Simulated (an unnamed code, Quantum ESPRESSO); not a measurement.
# The work function of Pt(110), 7 layers, level by level, part 2 of 6

How much energy does it take to lift an electron out of Pt(110), 7 layers, and how far do the settings matter?

Quantum ESPRESSO 7.5; plane-wave DFT, PBE, GBRV ultrasoft pseudopotentials; cross-check by the unnamed code with PAW datasets.

So far. Step 2 (Relaxation with pw.x): The relaxation lowers the energy by 25 meV an atom. On the free atoms the largest force ends at 0.014 eV/Å.

## 3. Self-consistent run

One self-consistent run gives the Fermi level and the density from which pp.x builds the potential.

The input, scf.in:

```
&control
  prefix = 'scf'
  outdir = './out'
  pseudo_dir = './pseudo'
  calculation = 'scf'
  tprnfor = .true.
/
&system
  ibrav = 0
  nat = 7
  ntyp = 1
  ecutwfc = 40
  ecutrho = 200
  occupations = 'smearing'
  smearing = 'mv'
  degauss = 0.02
/
&electrons
  conv_thr = 1e-07
  mixing_beta = 0.4
  electron_maxstep = 120
  mixing_mode = 'local-TF'
/
ATOMIC_SPECIES
  Pt  195.0840  pt_pbe_v1.4.uspp.F.UPF
CELL_PARAMETERS angstrom
  3.92000000000000 0.00000000000000 0.00000000000000
  0.00000000000000 2.77185858225127 0.00000000000000
  0.00000000000000 0.00000000000000 24.31557574675380
ATOMIC_POSITIONS crystal
  Pt  0.000000000000 0.000000000000 0.330140267500
  Pt  0.500000000000 0.500000000000 0.379885001800
  Pt  0.000000000000 0.000000000000 0.443002407000
  Pt  0.500000000000 0.500000000000 0.500000000000
  Pt  0.000000000000 0.000000000000 0.556997593000
  Pt  0.500000000000 0.500000000000 0.620114998200
  Pt  0.000000000000 0.000000000000 0.669859732500
K_POINTS automatic
  8 10 1 0 0 0
```

On the command line:

```bash
$ OMP_NUM_THREADS=1 mpirun -n 8 pw.x -nk 4 -in scf.in > scf.out
```

What it wrote:

```text
[banner, memory and clock lines left out]
Program PWSCF v.7.5 starts
[citation notice left out]

[...]
Message from routine setup:
[...]
bravais-lattice index     =            0
     lattice parameter (alat)  =       7.4077  a.u.
     unit-cell volume          =    1782.9464 (a.u.)^3
     number of atoms/cell      =            7
     number of atomic types    =            1
     number of electrons       =       112.00
     number of Kohn-Sham states=           67
     kinetic-energy cutoff     =      40.0000  Ry
     charge density cutoff     =     200.0000  Ry
     scf convergence threshold =      1.0E-07
     mixing beta               =       0.4000
     number of iterations used =            8  local-TF  mixing
     Exchange-correlation=  SLA  PW   PBX  PBC
                           (   1   4   3   4   0   0   0)

[...]
PseudoPot. # 1 for Pt read from file:
     ./pseudo/pt_pbe_v1.4.uspp.F.UPF
     Pseudo is Ultrasoft + core correction, Zval = 16.0
     Generated by new atomic code, or converted to UPF format
     Using radial grid of  985 points,  6 beta functions with:
                l(1) =   0
                l(2) =   0
                l(3) =   1
                l(4) =   1
                l(5) =   2
                l(6) =   2
     Q(r) pseudized with  8 coefficients,  rinner =    1.300   1.300   1.300
                                                       1.300   1.300

     atomic species   valence    mass     pseudopotential
     Pt               16.00   195.08400     Pt( 1.00)

      8 Sym. Ops., with inversion, found

[...]
number of k points=    30  Marzari-Vanderbilt smearing, width (Ry)=  0.0200
[...]
Dense  grid:    85213 G-vectors     FFT dimensions: (  36,  24, 216)

     Smooth grid:    60937 G-vectors     FFT dimensions: (  30,  24, 192)

     Initial potential from superposition of free atoms

     starting charge     108.4999, renormalised to     112.0000

     negative rho (up, down):  1.341E+00 0.000E+00
     Starting wfcs are   84 randomized atomic wfcs

     Self-consistent Calculation

     iteration #  1     ecut=    40.00 Ry     beta= 0.40
     Davidson diagonalization with overlap
     ethr =  1.00E-02,  avg # of iterations =  6.7

     negative rho (up, down):  1.271E+00 0.000E+00

     total energy              =   -1474.93070432 Ry
     estimated scf accuracy    <      17.55285653 Ry

     iteration #  2     ecut=    40.00 Ry     beta= 0.40
[...]
negative rho (up, down):  1.235E+00 0.000E+00

[...]
total energy              =   -1474.52554711 Ry
     estimated scf accuracy    <       2.67313542 Ry

     iteration #  3     ecut=    40.00 Ry     beta= 0.40
[...]
negative rho (up, down):  1.234E+00 0.000E+00

[...]
total energy              =   -1474.63420416 Ry
     estimated scf accuracy    <       0.27223958 Ry

     iteration #  4     ecut=    40.00 Ry     beta= 0.40
[...]
negative rho (up, down):  1.244E+00 0.000E+00

[...]
total energy              =   -1474.67526397 Ry
     estimated scf accuracy    <       0.01721070 Ry

     iteration #  5     ecut=    40.00 Ry     beta= 0.40
[...]
negative rho (up, down):  1.260E+00 0.000E+00

[...]
total energy              =   -1474.67536615 Ry
     estimated scf accuracy    <       0.00375560 Ry

     iteration #  6     ecut=    40.00 Ry     beta= 0.40
[...]
negative rho (up, down):  1.266E+00 0.000E+00

[...]
total energy              =   -1474.67530636 Ry
     estimated scf accuracy    <       0.00138826 Ry

[...]
iteration # 12     ecut=    40.00 Ry     beta= 0.40
[...]
negative rho (up, down):  1.245E+00 0.000E+00

[...]
total energy              =   -1474.67404284 Ry
     estimated scf accuracy    <       0.00000924 Ry

     iteration # 13     ecut=    40.00 Ry     beta= 0.40
[...]
negative rho (up, down):  1.245E+00 0.000E+00

[...]
total energy              =   -1474.67404330 Ry
     estimated scf accuracy    <       0.00000073 Ry

     iteration # 14     ecut=    40.00 Ry     beta= 0.40
[...]
negative rho (up, down):  1.245E+00 0.000E+00

[...]
total energy              =   -1474.67404345 Ry
     estimated scf accuracy    <       0.00000018 Ry

     iteration # 15     ecut=    40.00 Ry     beta= 0.40
[...]
negative rho (up, down):  1.245E+00 0.000E+00

[...]
End of self-consistent calculation

          k = 0.0000 0.0000 0.0000 (  7637 PWs)   bands (ev):

   -47.1072 -47.0966 -47.0380 -46.9850 -46.9531 -46.9049 -46.8816 -46.8741
   -46.8077 -46.8001 -46.7642 -46.7395 -46.7216 -46.7198 -46.6495 -46.3094
   -46.3094 -46.2846 -46.2846 -46.0998 -46.0988  -3.7401  -2.5786  -1.1860
    -0.8017  -0.3380  -0.2311   0.1541   0.1970   0.9984   1.3161   1.6485
     1.7459   1.8993   1.9101   2.3327   2.3372   2.3515   2.7075   2.8284
     2.8953   2.8978   3.2111   3.4274   3.7429   3.9835   3.9886   4.1832
     4.2900   4.3164   4.4565   4.5939   5.0544   5.1809   5.4948   5.5366
     5.6625   5.9813   6.1073   6.2935   7.3877   8.9316   9.7676  10.3319
    11.0938  11.2642  11.3463

          k = 0.0000 0.1414 0.0000 (  7601 PWs)   bands (ev):

   -47.0979 -47.0963 -47.0301 -46.9843 -46.9479 -46.9267 -46.9006 -46.8812
   -46.8301 -46.8279 -46.7542 -46.7491 -46.7454 -46.7158 -46.6486 -46.3324
   -46.3323 -46.2864 -46.2864 -46.0969 -46.0960  -3.4741  -2.3282  -0.9741
    -0.5644  -0.0992  -0.0890   0.3604   0.4555   1.0570   1.1705   1.4023
     1.6356   1.6771   1.6915   1.9720   2.3554   2.4169   2.5205   2.7545
     2.9859   2.9992   3.2612   3.5973   3.6626   3.8783   4.0338   4.2096
     4.2412   4.3616   4.6008   4.6929   4.8997   5.2531   5.3522   5.4778
     5.6917   5.8081   6.1079   6.2763   7.5995   9.9418   9.9804  10.5347
    11.3214  11.4917  11.8378

[...]
the Fermi energy is     5.8050 ev

!    total energy              =   -1474.67404346 Ry
     estimated scf accuracy    <       0.00000005 Ry
     smearing contrib. (-TS)   =      -0.00018756 Ry
     internal energy E=F+TS    =   -1474.67385590 Ry

     The total energy is F=E-TS. E is the sum of the following terms:
     one-electron contribution =  -11259.75523264 Ry
     hartree contribution      =    5663.99397117 Ry
     xc contribution           =    -398.11378255 Ry
     ewald contribution        =    4519.20118813 Ry

     convergence has been achieved in  15 iterations

     negative rho (up, down):  1.245E+00 0.000E+00

     Forces acting on atoms (cartesian axes, Ry/au):

     atom    1 type  1   force =     0.00000000    0.00000000   -0.00050673
     atom    2 type  1   force =     0.00000000    0.00000000    0.00054750
     atom    3 type  1   force =     0.00000000    0.00000000   -0.00536740
     atom    4 type  1   force =     0.00000000    0.00000000    0.00000000
     atom    5 type  1   force =     0.00000000    0.00000000    0.00536740
     atom    6 type  1   force =     0.00000000    0.00000000   -0.00054750
     atom    7 type  1   force =     0.00000000    0.00000000    0.00050673

     Total force =     0.007664     Total SCF correction =     0.001218
     SCF correction compared to forces is large: reduce conv_thr to get better values

[...]
```

The run needed 15 iterations to bring the estimated error under 1e-07 Ry; the largest force on any atom, held or free, is 0.14 eV/Å.

## 4. Potential by pp.x

The vacuum level is read from the electrostatic potential (plot_num = 11), averaged over planes.

The input, pot.in:

```
&inputpp
  prefix = 'scf'
  outdir = './out'
  filplot = 'pot.dat'
  plot_num = 11
/
```

On the command line:

```bash
$ OMP_NUM_THREADS=1 mpirun -n 8 pp.x -in pot.in > pot.out
```

What it wrote:

```text
[banner, memory and clock lines left out]
Program POST-PROC v.7.5 starts

          URL

     ./out/scf.save/

     IMPORTANT: XC functional enforced from input :
     Exchange-correlation= PBE
                           (   1   4   3   4   0   0   0)
     Any further DFT definition will be discarded
     Please, verify this is what you really want

     negative rho (up, down):  1.245E+00 0.000E+00

     Calling punch_plot, plot_num =  11
     Writing data to file  pot.dat
     Message from routine chdens:
     namelist plot not found or invalid, exiting
```

Read from the output:

```
work function of the upper face                                       : 5.274 eV
slope of the potential above                                          : 1.25e-4 eV/Å
upper vacuum line continued to the top atoms, over the Fermi level    : 5.273 eV
work function of the lower face                                       : 5.274 eV
slope of the potential below                                          : -9.51e-5 eV/Å
lower vacuum line continued to the bottom atoms, over the Fermi level : 5.274 eV
```

The potential energy, planar mean oscillates, so the rows of the table below give means over windows of 1.35 Å about each position, cut where the curve ends. Its maxima inside the range that stand out by 2 % of the span (Å: eV): 8.7: -12.8, 10.0: -6.19, 11.5: -9.11, 12.8: -9.11, 14.3: -6.19, 15.6: -12.8. Its minima: 8.1: -14.7, 9.1: -15.1, 10.8: -14.6, 12.2: -14.9, 13.5: -14.6, 15.2: -15.1, 16.2: -14.7.

Electrostatic potential energy of an electron; zero at the Fermi level. The potential energy, planar mean by z; means over each step:

```
z (Å)  potential energy, planar mean (eV)
 0.68                                5.27
 2.03                                5.27
 3.38                                5.27
 4.73                                5.27
 6.08                                4.94
 7.43                               -4.84
 8.78                               -14.0
10.13                               -10.4
11.48                               -12.2
12.83                               -12.2
14.18                               -10.4
15.53                               -14.0
16.88                               -5.05
18.23                                4.93
19.58                                5.27
20.93                                5.27
22.28                                5.27
23.63                                5.27
```

Electrostatic potential energy in the ca plane at fractional y = 0.000, with atoms of Pt within 0.2 Å of it. With pseudopotentials it is smooth inside the atoms' cores, unlike the true potential.

Ten even steps from '0' (-87 eV) to '9' (5 eV), each cell a mean:
```
99999720038985001589830027996100589999999999
99999864479998545899974468998645899999999999
99999998899999888999998899999988999999999999
99999999999999999999999999999999999999999999
99999999999999999999999999999999999999999999
99999999999999999999999999999999999999999999
99999999999999999999999999999999999999999999
99999986789998767899987689999767899999999999
99999841158986212699851148997312689999999999
99999710027984000489720016985000389999999999
```
Columns run along c (16.0 Å, from fractional 0.22 to 0.88 of the cell; values clipped at the 3rd and 97th percentile), rows up along a (3.9 Å). Atoms in or near the plane, at fractional coordinates: Pt at (0.33, 0.00), Pt at (0.44, 0.00), Pt at (0.56, 0.00), Pt at (0.67, 0.00).

The vacuum is flat to 0.1 meV/Å, so its level is well defined. Inside the slab the curve depends on the local part of the pseudopotentials; only the vacuum level has a meaning of its own.

## 5. Macroscopic average

A running mean over one period damps the atomic wiggles and leaves the mean of this pseudopotential's potential.

The input, avg.in:

```
1
pot.dat
1.0
702
3
2.6190267883
```

On the command line:

```bash
$ OMP_NUM_THREADS=1 average.x < avg.in > avg.out
```

What it wrote:

```text
[banner, memory and clock lines left out]
Program AVERAGE v.7.5 starts

          URL

     Reading header from file  pot.dat
     Reading data from file  pot.dat
     Output written to file avg.dat

[...]
```

This step gave:

```
average.x's running mean inside the slab, on the run's own zero                  : -5.993 eV
mean potential by an exact Fourier window inside the slab, on the run's own zero : -5.991 eV
```

The potential energy (planar mean) oscillates, so the rows of the table below give means over windows of 1.42 Å about each position, cut where the curve ends. Its maxima inside the range that stand out by 2 % of the span (Å: eV): 8.6: -12.8, 10.0: -6.23, 11.4: -9.14, 12.9: -9.09, 14.3: -6.18, 15.7: -12.8. Its minima: 8.1: -14.7, 9.2: -15.1, 10.8: -14.6, 12.2: -14.9, 13.5: -14.6, 15.1: -15.1, 16.2: -14.7.

Electrostatic potential energy of an electron; zero at the Fermi level; window 1.3859 Å. Table of potential energy by z; means over each step:

| z (Å) | planar mean (eV) | running mean (eV) |
| --- | --- | --- |
| 0.71 | 5.27 | 5.27 |
| 2.13 | 5.27 | 5.27 |
| 3.55 | 5.27 | 5.27 |
| 4.97 | 5.26 | 5.25 |
| 6.39 | 4.43 | 3.76 |
| 7.81 | -9.51 | -8.75 |
| 9.23 | -12.7 | -12.6 |
| 10.65 | -11.4 | -11.4 |
| 12.07 | -12.3 | -12.3 |
| 13.49 | -11.8 | -11.6 |
| 14.91 | -11.9 | -12.1 |
| 16.33 | -11.2 | -10.3 |
| 17.75 | 3.88 | 2.93 |
| 19.17 | 5.25 | 5.23 |
| 20.59 | 5.27 | 5.27 |
| 22.01 | 5.27 | 5.27 |
| 23.43 | 5.27 | 5.27 |

Where the running mean is not flat inside, average.x's window, rounded to the grid, doesn't match the spacings there.

## 6. Density by pp.x

The density shows how far the electrons spill into the vacuum.

The input, rho.in:

```
&inputpp
  prefix = 'scf'
  outdir = './out'
  filplot = 'rho.dat'
  plot_num = 0
/
```

On the command line:

```bash
$ OMP_NUM_THREADS=1 mpirun -n 8 pp.x -in rho.in > rho.out
```

What it wrote:

```text
[banner, memory and clock lines left out]
Program POST-PROC v.7.5 starts

          URL

     ./out/scf.save/

     IMPORTANT: XC functional enforced from input :
     Exchange-correlation= PBE
                           (   1   4   3   4   0   0   0)
     Any further DFT definition will be discarded
     Please, verify this is what you really want

     negative rho (up, down):  1.245E+00 0.000E+00

     Calling punch_plot, plot_num =   0
     Writing data to file  rho.dat
     Message from routine chdens:
     namelist plot not found or invalid, exiting
```

This step gave:

| Property | Result |
| --- | --- |
| electrons by integration | 112.0 e |

The valence density, planar mean oscillates, so the rows of the table below give means over windows of 0.5 Å about each position, cut where the curve ends. Its maxima inside the range that stand out by 2 % of the span (Å: e/Å³): 7.77: 1.13, 8.33: 1.28, 9.01: 1.27, 9.46: 1.20, 10.58: 1.18, 11.03: 1.22, 11.93: 1.22, 12.38: 1.22, 13.28: 1.22, 13.73: 1.18, 14.86: 1.20, 15.31: 1.27, 15.99: 1.28, 16.55: 1.13. Its minima: 7.99: 1.09, 8.67: 1.08, 9.23: 1.15, 10.02: 0.610, 10.81: 1.11, 11.48: 0.786, 12.16: 1.13, 12.83: 0.786, 13.51: 1.11, 14.30: 0.610, 15.08: 1.15, 15.65: 1.08, 16.32: 1.09.

Mean over planes. Valence density, planar mean against z; means over each step:

z (Å), valence density, planar mean (e/Å³) and a bar:
```
      4.5       0.00 
      5.0       0.00 
      5.5       0.00 
      6.0       0.01 
      6.5       0.03 #
      7.0       0.15 ####
      7.5       0.71 ##################
      8.0       1.14 ############################
      8.5       1.17 #############################
      9.0       1.21 ##############################
      9.5       1.10 ###########################
     10.0       0.70 #################
     10.5       1.09 ###########################
     11.0       1.14 ############################
     11.5       0.89 ######################
     12.0       1.16 #############################
     12.5       1.09 ###########################
     13.0       0.94 #######################
     13.5       1.16 #############################
     14.0       0.94 #######################
     14.5       0.81 ####################
     15.0       1.18 #############################
     15.5       1.18 #############################
     16.0       1.20 ##############################
     16.5       1.07 ###########################
     17.0       0.43 ###########
     17.5       0.08 ##
     18.0       0.02 
     18.5       0.00 
     19.0       0.00 
     19.5       0.00 
     20.0       0.00
```

Valence density in the ca plane at fractional y = 0.000, with atoms of Pt within 0.2 Å of it. It is the smooth field of the valence electrons, not physical close to the nuclei.

Values in units of 1e0 e/Å³, 6 rows by 16 columns, each cell a mean:
```
0.0 0.2 3.8 2.9 0.7 4.7 1.6 1.5 4.8 0.7 2.8 3.9 0.2 0.0 0.0 0.0
0.0 0.1 0.5 0.5 0.3 0.6 0.4 0.3 0.6 0.3 0.5 0.5 0.1 0.0 0.0 0.0
0.0 0.0 0.1 0.3 0.3 0.2 0.3 0.3 0.2 0.3 0.3 0.1 0.0 0.0 0.0 0.0
0.0 0.0 0.1 0.3 0.3 0.2 0.3 0.3 0.2 0.3 0.3 0.1 0.0 0.0 0.0 0.0
0.0 0.1 1.2 0.9 0.3 1.6 0.5 0.5 1.6 0.4 0.9 1.3 0.1 0.0 0.0 0.0
0.0 0.2 3.2 3.3 0.9 3.7 2.2 2.1 3.8 1.0 3.3 3.1 0.3 0.0 0.0 0.0
```
Columns run along c (16.0 Å, from fractional 0.22 to 0.88 of the cell), rows up along a (3.9 Å). Atoms in or near the plane, at fractional coordinates: Pt at (0.33, 0.00), Pt at (0.44, 0.00), Pt at (0.56, 0.00), Pt at (0.67, 0.00).

The density integrates to 112.000 electrons, as the 112 of the input ask.

(Continued in part 3 of 6.)

[Logs are printed without paths, hosts, clocks, repeated set-up lines and the standing remarks that a program may print on its own settings, such as how far it seeks lower states.]

[Hosts, paths, dates, database ids (printed as entryN), source tags and the programs' standing remarks are cut or masked in the printed files.]

[Maps of the electrostatic potential energy from the unnamed code leave out the sawtooth potential of an applied field or a dipole correction, so their vacuum need not be flat; planar profiles and work functions include it.]
